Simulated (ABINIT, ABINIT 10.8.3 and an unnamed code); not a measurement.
# ScHO2 (R-3m): Bethe-Salpeter spectra with ABINIT

Aim: follow the lowest exciton of ScHO2 (R-3m) as the mesh is refined.

Method: PBEsol and many-body steps on it, plane waves, in ABINIT 10.8.3 and the unnamed code.

## (1) The starting structure

It takes space group R-3m (No. 166, trigonal). Conventional cell: a = 3.233 Å, b = 3.233 Å, c = 13.593 Å, α = 90.00°, β = 90.00°, γ = 120.00°. Nearest to Sc lie 6 O at 2.14 Å. Nearest to H lie 2 O at 1.22 Å. O has 1 H at 1.22 Å and 3 Sc at 2.14 Å nearest. Farther neighbours and most contacts between anions are not listed.

The cell and positions are those that the Materials Project relaxed with its own functionals (PBE, PBE+U or r2SCAN), kept fixed.

## (2) Empty states on the mesh, 4×4×4 mesh, 52 bands

This step: ABINIT 10.8.3; DFT, PBEsol, plane waves, norm-conserving pseudopotentials.

The sums over transitions need many empty states on a uniform mesh; this step solves for them.

The input, run.abi:

```
acell 3*1.0 Angstrom
rprim 
  1.616589043500 0.933338119408 4.530924155205
  -1.616589043500 0.933338119408 4.530924155205
  0.000000000000 -1.866676238893 4.530924155189
ntypat 3
znucl 21 1 8
natom 4
typat 1 2 3 3
xred 
  0.000000000000 0.000000000000 0.000000000000
  0.500000000000 0.500000000000 0.500000000000
  0.589701000000 0.589701000000 0.589701000000
  0.410299000000 0.410299000000 0.410299000000
pp_dirpath "pseudos"
pseudos "Sc.upf, H.upf, O.upf"
ecut 36
ngkpt 4 4 4
nshiftk 1
shiftk 0 0 0
kptopt 1
chksymbreak 0
iscf -2
irdden 1
istwfk *1
nband 52
nbdbuf 4
tolwfr 1e-09
nstep 60
prtvol 0
indata_prefix "in"
outdata_prefix "out"
tmpdata_prefix "tmp"
```

Command:

```
$ OMP_NUM_THREADS=1 mpirun -n 4 abinit run.abi > log
```

Numbers of over 12 decimals in the logs are rounded to 6 here.

Log:

```text
.Version 10.8.3 of ABINIT. v10.8.2 released Aug 2026.

 Symmetries : space group R-3 m (#166); Bravais hR (rhombohedral)
[... echo of the input left out ...]
== DATASET  1 ==================================================================
-   mpi_nproc: 4, omp_nthreads: 1 (-1 if OMP is not activated)

--- !DatasetInfo
iteration_state: {dtset: 1, }
dimensions: {natom: 4, nkpt: 13, mband: 52, nsppol: 1, nspinor: 1, nspden: 1, mpw: 2864, }
cutoff_energies: {ecut:  36.0, pawecutdg:  -1.0, }
[...]
1.28835    1.32142    1.32142    1.41322    1.41322    1.42047    1.42047    1.46532
   1.49228    1.49228    1.60925    1.75694    1.75842    1.90215    1.90215    1.96130
   1.96772    1.96772    1.96980    2.04987
 prteigrs : prtvol=0 or 1, do not print more k-points.

== END DATASET(S) ==============================================================
================================================================================

 -outvars: echo values of variables after computation  --------
            nband          52
             nkpt          13
          spgroup         166
 [... the other variables as echoed above ...]

 Calculation completed.
```

Numbers from this step:

- gap: 4.075 eV
- k of the valence top: 0.5, 0.5, 0.5
- k of the conduction bottom: 0.5, 0.5, 0
- least direct gap: 4.632 eV
- k points computed: 13
- lowest point of the top converged band, above the valence top: 44.51 eV

On this mesh the gap is 4.075 eV.

The density comes from a self-consistent run that is not shown.

## (3) Screening, 4×4×4 mesh, 48 bands, screening to 119.7 eV

The RPA dielectric matrix is built and inverted for each q.

This step: RPA screening on PBEsol, plane waves, norm-conserving pseudopotentials.

run.abi, as its differences from that of step 2:

```diff
@@ -22,10 +22,11 @@
 chksymbreak 0
-iscf -2
-irdden 1
 istwfk *1
-nband 52
-nbdbuf 4
-tolwfr 1e-09
-nstep 60
-prtvol 0
+occopt 1
+irdwfk 1
+optdriver 3
+nband 48
+ecuteps 4.4
+inclvkb 2
+awtr 1
+symchi 1
 indata_prefix "in"
```

Log:

```text
.Version 10.8.3 of ABINIT. v10.8.2 released Aug 2026.

 Symmetries : space group R-3 m (#166); Bravais hR (rhombohedral)
[... echo of the input left out ...]
== DATASET  1 ==================================================================
-   mpi_nproc: 4, omp_nthreads: 1 (-1 if OMP is not activated)

--- !DatasetInfo
iteration_state: {dtset: 1, }
dimensions: {natom: 4, nkpt: 13, mband: 48, nsppol: 1, nspinor: 1, nspden: 1, mpw: 2864, }
cutoff_energies: {ecut:  36.0, pawecutdg:  -1.0, }
[...]
--------------------------------------------------------------------------------
[... chi0 elements left out ...]
 For q-point:  0.000010 0.000020 0.000030
  dielectric constant =   3.9287
  dielectric constant without local fields =   4.2604

  Average fulfillment of the sum rule on Im[epsilon] for q-point    1 :     45.36  [%]
[... wings left out ...]
  q-point number  2        q = ( 0.250000, 0.000000, 0.000000) [r.l.u.]
--------------------------------------------------------------------------------
[... chi0 elements left out ...]
  Average fulfillment of the sum rule on Im[epsilon] for q-point    2 :     59.26  [%]

 [... 11 further q-points ...]
```

This step gave:

| Quantity | Value |
| --- | --- |
| ε∞ with local fields, on this mesh, along the program's q direction | 3.929 |
| the same without local fields | 4.260 |
| plasma frequency | 28.40 eV |
| plane waves in the screening matrix | 117 |

Local fields lower ε∞ by 8 %.

## (4) Self-energy, 4×4×4 mesh, 48 bands, screening to 119.7 eV

The self-energy is evaluated for the states that the input lists, and the levels follow from it, in one-shot runs by the linearised quasiparticle equation.

This step: G0W0 on PBEsol, plane waves, norm-conserving pseudopotentials.

run.abi, as its differences from that of step 3:

```diff
@@ -25,8 +25,21 @@
 irdwfk 1
-optdriver 3
+optdriver 4
 nband 48
+gwcalctyp 0
+ecutsigx 36
+symsigma 1
+nkptgw 4
+kptgw 
+  0.5000000000 0.5000000000 0.5000000000
+  0.5000000000 0.5000000000 0.0000000000
+  0.2500000000 0.2500000000 0.0000000000
+  0.0000000000 0.0000000000 0.0000000000
+bdgw 
+  11 14
+  11 14
+  11 14
+  10 15
 ecuteps 4.4
-inclvkb 2
-awtr 1
-symchi 1
+irdscr 1
+ppmodel 1
 indata_prefix "in"
```

Log:

```text
.Version 10.8.3 of ABINIT. v10.8.2 released Aug 2026.

 Symmetries : space group R-3 m (#166); Bravais hR (rhombohedral)
[... echo of the input left out ...]
== DATASET  1 ==================================================================
-   mpi_nproc: 4, omp_nthreads: 1 (-1 if OMP is not activated)

--- !DatasetInfo
iteration_state: {dtset: 1, }
dimensions: {natom: 4, nkpt: 13, mband: 48, nsppol: 1, nspinor: 1, nspden: 1, mpw: 2864, }
cutoff_energies: {ecut:  36.0, pawecutdg:  -1.0, }
[...]
Band     E0 <VxcDFT>   SigX SigC(E0)      Z dSigC/dE  Sig(E)    E-E0       E
[...]
14   7.972 -17.763  -9.560  -5.001   0.807  -0.239 -15.178   2.585  10.557
       15   7.972 -17.763  -9.560  -5.001   0.807  -0.239 -15.178   2.585  10.557

== END DATASET(S) ==============================================================
================================================================================

 -outvars: echo values of variables after computation  --------
           etotal      0.0000000000E+00
            nband          48
             nkpt          13
          spgroup         166
 [... the other variables as echoed above ...]

 Calculation completed.
```

This step gave:

| Quantity | Value |
| --- | --- |
| G0W0 gap on the mesh | 6.641 eV |
| starting gap on the mesh | 4.075 eV |
| k of the valence top | 0, 0, 0 |
| k of the conduction bottom | 0.5, 0.5, 0 |
| least direct G0W0 gap on the computed points | 7.165 eV |

The gap on the mesh goes from 4.08 eV to 6.64 eV, a correction of +2.57 eV.

The gap opens by 2.566 eV; the next steps shift the empty bands rigidly by 2.566 eV.

## (5) Beyond Tamm-Dancoff

Light makes an electron and a hole together. The Bethe-Salpeter equation adds their screened attraction and their exchange, in a window of bands around the gap.

This step: Bethe-Salpeter equation on PBEsol with a scissors shift, plane waves, norm-conserving pseudopotentials.

run.abi, as its differences from that of step 4:

```diff
@@ -25,21 +25,17 @@
 irdwfk 1
-optdriver 4
-nband 48
-gwcalctyp 0
-ecutsigx 36
-symsigma 1
-nkptgw 4
-kptgw 
-  0.5000000000 0.5000000000 0.5000000000
-  0.5000000000 0.5000000000 0.0000000000
-  0.2500000000 0.2500000000 0.0000000000
-  0.0000000000 0.0000000000 0.0000000000
-bdgw 
-  11 14
-  11 14
-  11 14
-  10 15
-ecuteps 4.4
+optdriver 99
+bs_calctype 1
+mbpt_sciss 2.566 eV
+bs_loband 9
+nband 16
+bs_exchange_term 1
+bs_coulomb_term 11
+bs_coupling 1
+bs_algorithm 1
+bs_freq_mesh 0 11 0.1 eV
+zcut 0.15 eV
+ecuteps 4
+ecutwfn 18
+inclvkb 2
 irdscr 1
-ppmodel 1
 indata_prefix "in"
```

Log:

```text
.Version 10.8.3 of ABINIT. v10.8.2 released Aug 2026.

 Symmetries : space group R-3 m (#166); Bravais hR (rhombohedral)
[... echo of the input left out ...]
== DATASET  1 ==================================================================
-   mpi_nproc: 4, omp_nthreads: 1 (-1 if OMP is not activated)

--- !DatasetInfo
iteration_state: {dtset: 1, }
dimensions: {natom: 4, nkpt: 13, mband: 16, nsppol: 1, nspinor: 1, nspden: 1, mpw: 1030, }
cutoff_energies: {ecut:  18.0, pawecutdg:  -1.0, }
electrons: {nelect:   2.40000000E+01, charge:   0.00000000E+00, occopt:   1.00000000E+00, tsmear:   1.00000000E-02, }

 Exciton: Calculation of dielectric properties by solving the Bethe-Salpeter equation
 in frequency domain and reciprocal space on a transitions basis set.
 Based on a program developed by L. Reining, V. Olevano, F. Sottile,
 S. Albrecht, and G. Onida. Incorporated in ABINIT by M. Giantomassi.

.Using double precision arithmetic ; gwpc =  8

[... cell and pseudopotentials left out ...]
--------------------------------------------------------------------------------

 ==== K-mesh for the wavefunctions ====
 Number of points in the irreducible wedge :    13
[... list of points left out ...]
 Together with 12 symmetry operations and time-reversal symmetry
 yields    64 points in the full Brillouin Zone.

 ==== Q-mesh for the screening function ====
 Number of points in the irreducible wedge :    13
[... list of points left out ...]
 Together with 12 symmetry operations and time-reversal symmetry
 yields    64 points in the full Brillouin Zone.

 vcoul_init : cutoff-mode = AUXILIARY_FUNCTION
 q-points for optical limit:   1
     1)      0.000010    0.000020    0.000030
 setmesh: FFT mesh size selected  =    25x   25x   25
          total number of points  =        15625

 ==== Fundamental parameters for the solution of the Bethe-Salpeter equation: ====
 Algorithm: Direct diagonalization.
 Dimension of the v, W matrices,  npweps  = 103
 Cutoff for the wavefunctions,    npwwfn  = 1001
 Number of k-points in the IBZ,   nkibz   = 13
 Highest empty band included,     nband   = 16
 === Spin UP ===
 Number of resonant transitions          1024
 Lowest occupied state                   9
 Highest occupied state                  12
 Lowest unoccupied state                 13
 Highest unoccupied state                16
 Minimum frequency [eV]           Emin    =   0.00
 Maximum frequency [eV]           Emax    =  11.00
 Frequency step [eV]              dE      =   0.10
 Lorentzian broadening [eV]       eta     =   0.15
 RPA L0 with KS energies and KS wavefunctions
 Scissors operator energy [eV] =          2.57
 Local fields effects (v term) included
 Excitonic effects (W term) included
 Full W_GG' included
 W is read from an external SCR file
 Resonant + Coupling calculation

 Calculating epsilon_Macro(q-->0,w), along the following directions:
 q = (  0.824812  0.000000  0.000000) [r.l.u.]
 q = (  0.000000  0.824812  0.000000) [r.l.u.]
 q = (  0.000000  0.000000  0.824812) [r.l.u.]
 q = (  0.486204 -0.486204  0.000000) [r.l.u.]
 q = (  0.280710  0.280710 -0.561420) [r.l.u.]
 q = (  1.362717  1.362717  1.362717) [r.l.u.]
 Number of electrons calculated from density =   23.9772; Expected =   24.0000
 average of density, n =  0.086621
 r_s =    1.4020
 omega_plasma =   28.3902 [eV]

. Writing resonant excitonic Hamiltonian on file out_BSR; file size=   0.01 [Gb].
. Writing coupling excitonic Hamiltonian on file out_BSC; file size=   0.01 [Gb].
. Direct diagonalization of the full excitonic Hamiltonian, Matrix size= 2048
. Using LAPACK sequential version to solve FHv = ev with H positive definite.
 First excitonic eigenvalue:    6.21 [eV].
 Last  excitonic eigenvalue:   11.85 [eV].

 GW  direct gap       7.20  0.00 [eV]
 EXC direct gap       6.21  0.00 [eV]
 EXC binding energy   0.99  0.00 [eV]

 Excitonic eigenvalues up to the GW energy gap [eV]
*** (  6.21  0.00)
*** (  6.21  0.00)
*** (  6.22  0.00)
*** (  6.31  0.00)
*** (  6.31  0.00)
*** (  6.32  0.00)
[...]
*** (  7.16  0.00)
*** (  7.16  0.00)
*** (  7.17  0.00)

 Macroscopic dielectric function:
 omega [eV] <KS_RPA_nlf>  <GW_RPA_nlf>  <BSE>
   0.0000   2.7865   0.0000   2.2718   0.0000   2.4498   0.0000
   0.1000   2.7870   0.0014   2.2720   0.0005   2.4501   0.0008
   0.2000   2.7884   0.0029   2.2725   0.0010   2.4509   0.0015
   0.3000   2.7908   0.0043   2.2733   0.0015   2.4521   0.0023
   0.4000   2.7941   0.0057   2.2744   0.0019   2.4539   0.0031
   0.5000   2.7985   0.0072   2.2759   0.0024   2.4562   0.0038
   0.6000   2.8038   0.0087   2.2777   0.0029   2.4590   0.0046
   0.7000   2.8101   0.0103   2.2798   0.0034   2.4624   0.0054
   0.8000   2.8174   0.0118   2.2822   0.0039   2.4663   0.0062
   0.9000   2.8258   0.0135   2.2850   0.0045   2.4707   0.0071

 Writing KS-RPA macroscopic dielectric function without local fields to file: out_RPA_NLF_MDF
 Writing GW-RPA macroscopic dielectric function without local fields to file: out_GW_NLF_MDF
 Writing EXC Macroscopic dielectric function to file: out_EXC_MDF

== END DATASET(S) ==============================================================
================================================================================

 -outvars: echo values of variables after computation  --------
           etotal      0.0000000000E+00
            nband          16
             nkpt          13
          spgroup         166
 [... the other variables as echoed above ...]

 Calculation completed.
```

This step gave:

```yaml
direct_gap_of_the_transition_levels: 7.197 eV
transitions_in_the_window: 1024
lowest_state: 6.21 eV
binding_of_the_lowest_state_below_the_direct_gap: 0.9875 eV
coulomb_term_of_one_mesh_cell: 0.7546 eV
```

The binding is 1.3 times the screened Coulomb term of one mesh cell (0.75 eV), so it is not shown settled.

The lowest state lies at 6.210 eV, 0.987 eV under the direct gap.

The ε₂ has structure finer than the step of the table below, so its rows give means over 0.25 eV, whole bins alone (the curve runs from 0 to 10.9 eV). Peaks (eV: height): BSE 6.400: 9.07, 9.300: 4.19; no electron-hole interaction 7.700: 6.97, 8.600: 3.46, 10.000: 4.72, 10.600: 4.62; Kohn-Sham, no shift 5.200: 7.02, 7.500: 4.69, 8.100: 4.57.

Mean over the three Cartesian directions of q; broadening 0.15 eV; transition window only. Limits: finite bands, cutoff and mesh; exciton not shown settled in the k mesh. ε₂ against photon energy; means over each step:

```csv
photon energy (eV),BSE,no electron-hole interaction,"Kohn-Sham, no shift"
0.25,0.00183,0.00120,0.00354
0.50,0.00370,0.00241,0.00716
0.75,0.00561,0.00362,0.0109
1.00,0.00760,0.00489,0.0150
1.25,0.00971,0.00622,0.0194
1.50,0.0120,0.00762,0.0244
1.75,0.0145,0.00908,0.0302
2.00,0.0172,0.0107,0.0369
2.25,0.0203,0.0124,0.0450
2.50,0.0238,0.0143,0.0551
2.75,0.0279,0.0164,0.0679
3.00,0.0327,0.0187,0.0849
3.25,0.0384,0.0213,0.108
3.50,0.0454,0.0243,0.143
3.75,0.0541,0.0278,0.199
4.00,0.0653,0.0319,0.301
4.25,0.0800,0.0367,0.544
4.50,0.100,0.0425,1.39
4.75,0.130,0.0497,2.76
5.00,0.175,0.0587,5.04
5.25,0.252,0.0702,6.38
5.50,0.402,0.0855,3.88
5.75,0.774,0.107,2.56
6.00,2.21,0.137,3.11
6.25,6.59,0.186,2.95
6.50,6.21,0.271,2.63
6.75,2.53,0.456,2.94
7.00,2.01,1.07,3.71
7.25,1.76,2.42,3.65
7.50,2.37,4.25,4.38
7.75,2.96,6.55,3.30
8.00,3.26,4.55,4.15
8.25,3.08,2.73,4.10
8.50,3.30,2.89,2.70
8.75,3.90,3.10,1.92
9.00,3.28,2.66,1.80
9.25,3.82,2.75,1.40
9.50,3.30,3.66,1.62
9.75,2.95,3.51,0.954
10.00,3.04,4.38,0.351
10.25,2.39,3.53,0.190
10.50,1.67,3.81,0.130
10.75,1.50,4.28,0.0972
```

## (6) Dielectric constant by perturbation theory

This step: unnamed code; DFT, PBEsol, linear response to an electric field, plane waves, PAW.

The response to a uniform field gives ε∞, a yardstick for the screening that GW builds on its mesh.

The input, input.yaml:

```yaml
crystal:
  lattice:
    - [1.6165890435, 0.9333381194, 4.5309241552]
    - [-1.6165890435, 0.9333381194, 4.5309241552]
    - [0.0, -1.8666762389, 4.5309241552]
  atoms:
    - { symbol: Sc, position: [0.0, 0.0, 0.0] }
    - { symbol: H, position: [0.5, 0.5, 0.5] }
    - { symbol: O, position: [0.589701, 0.589701, 0.589701] }
    - { symbol: O, position: [0.410299, 0.410299, 0.410299] }
kpoints:
  mp_grid: { grid: [8, 8, 8] }
hamiltonian:
  xc: pbesol
scf:
  occupations: { method: fixed }
dielectric: {}
```

Command:

```
$ dft run input.yaml --threads 4 --pin off --max-ram 5529MiB --backend cpu --events-out ev --progress --plain --runs-dir out
```

Log:

```text
Engine: dft, x86_64-unknown-linux-gnu
Pseudopotentials: kind: paw
Pseudopotential: Sc, paw, valence charge 11, recommended cutoff 420 eV (normal), Sc.paw
Pseudopotential: H, paw, valence charge 1, recommended cutoff 420 eV (normal), H.paw
Pseudopotential: O, paw, valence charge 6, recommended cutoff 420 eV (normal), O.paw
Functional definition: PBEsol
  exchange = pbesol_x
  correlation = pbesol_c
[...]
site 1:
         0.20674    0.00000   -0.00000
         0.00000    0.20674   -0.00000
[...]
site 2:
[...]
0.00000    0.00000   -2.91637
    site 3:
        -2.21150    0.00000   -0.00000
         0.00000   -2.21150    0.00000
         0.00000    0.00000   -2.91637
  Z* charge neutrality: 2.918e-5 e pre-enforcement
  k-mesh period / interband length: 25.9 Å / 1.24 Å = 20.82 at k = (0.0000, 0.0000, 0.0000), direct gap 4.750 eV — 14 or more, which is no proof of convergence
[key lines of the parts left out:]
SCF converged after 8 iterations
Free energy (F): -3254.161831 eV
Fermi energy:    5.811106 eV
```

It took 18 s on 4 threads; peak memory 0.71 GiB.

The field response gives a mean ε∞ of 4.04, which the model screening below takes as its input.

(Part 1 of 3 ends here.)

[Paths, hosts, dates, memory and timing lines, banners, echoed tables and standing remarks are left out of the program output.]

[Logs are printed without paths, hosts, clocks, repeated set-up lines and the standing remarks that a program may print on its own settings, such as how far it seeks lower states.]

[Runs of the session that timed out or met a known fault of the program may be left out.]

[Hosts, paths, dates, database ids (printed as entryN), source tags and the programs' standing remarks are cut or masked in the printed files.]

[G0W0 gaps are taken among the corrected bands and points alone; a level outside them can change the order at an edge.]

[Where the unnamed code stands beside ABINIT at settings called matched, ABINIT's density can come from a denser mesh and the files from another edition; pairs whose starting gaps differed by over 0.03 eV were left out, so agreement reads better than it is.]
